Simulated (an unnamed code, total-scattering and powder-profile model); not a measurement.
# The PDF of LiCdCl3

Space group P4mm (no. 99), a = 4.7672 Å, c = 6.1883 Å.

| site | atom | x | y | z |
| --- | --- | --- | --- | --- |
| 1b | Cd | 1/2 | 1/2 | 0.4459 |
| 2c | Cl | 1/2 | 0 | 0.6214 |
| 1b | Cl | 1/2 | 1/2 | 0.0643 |
| 1a | Li | 0 | 0 | 0.7470 |

A made-up structure: cell and coordinates come from a PBEsol relaxation of a made-up starting structure.

Simulated PDF in the usual small-box form: Gaussian pair peaks weighted by bi bj/⟨b⟩² (atomic numbers for X-rays), the baseline −4πρ₀r, resolution damping and a Fourier cut at Qmax. Settings: X-ray weights (bi = Z), Uiso Cd 0.0053, Cl 0.0091, Li 0.0119 Å², Qmax 25 Å⁻¹, Qdamp 0.06 Å⁻¹, Qbroad 0.01 Å⁻¹, δ₂ 0 Å², r up to 15.0 Å.

Q: Where are the maxima of G(r), and which pairs make the first ones?

| maximum (Å) | G (Å⁻²) | heaviest pairs near it |
| --- | --- | --- |
| 2.61 | 3.0 | Cd–Cl 2.361 to 2.619 Å, 5 per Cd on average |
| 3.75 | -0.1 | Cl–Cl 3.632 Å, 2.7 per Cl on average; Cd–Cl 3.827 Å, 1 per Cd on average; Cd–Li 3.852 Å, 4 per Cd on average |

Weights bi bj/⟨b⟩² an atom pair: Cd–Cd 5.54, Cd–Cl 1.96, Cd–Li 0.35, Cl–Cl 0.69, Cl–Li 0.12, Li–Li 0.02.

Further pairs under 3.3 Å, not among the heaviest above: Cl–Li 2.507 Å, 1.3 per Cl.

Maxima of clear prominence from the shortest distance on, r in Å (G in Å⁻²): 2.61 (3.0), 3.75 (-0.1), 4.77 (2.4), 5.42 (3.5), 6.15 (1.4), 6.74 (0.3), 7.30 (1.3), 7.78 (4.8), 8.70 (0.5), 9.12 (2.9), 9.88 (2.0), 10.68 (0.0), 11.32 (2.3), 12.32 (5.1), 12.92 (0.5), 13.28 (-0.2), 14.03 (0.7), 14.80 (0.9).

Partial contributions at the maxima (each with its share of the baseline):

```
r (Å)  Cd-Cd  Cd-Cl  Cd-Li  Cl-Cl  Cl-Li  Li-Li
 2.60   -0.3    3.5    0.0   -0.3    0.1    0.0
 3.75   -0.4   -0.2    0.3    0.2    0.0    0.0
 4.75    2.9   -1.0   -0.1    0.5   -0.1    0.0
 5.40   -0.5    4.1    0.2   -0.6    0.2    0.0
 6.15    0.6    0.3   -0.1    0.6   -0.1    0.0
 6.75    1.7   -1.3   -0.1    0.1   -0.1    0.0
 7.30   -0.6    2.4   -0.1   -0.4    0.0    0.0
 7.80    3.2    0.2    0.3    0.9    0.1    0.0
 8.70   -0.8    1.4    0.4   -0.8    0.2    0.0
 9.10    2.1    0.0   -0.1    1.0   -0.1    0.0
 9.90   -0.8    2.8   -0.1    0.1    0.0    0.0
10.70    1.5   -1.3   -0.1   -0.1   -0.1    0.0
```

Measured cost: 32 s on 4 threads of Intel Xeon 6975P-C (Granite Rapids), shared host (unnamed code, cell relaxation, PBEsol, LiCdCl3, 5 atoms, k-mesh 5×5×5, cutoff 420 eV).

[Logs are printed without paths, hosts, clocks, repeated set-up lines and the standing remarks that a program may print on its own settings, such as how far it seeks lower states.]

[A formula made up here can match a known compound.]
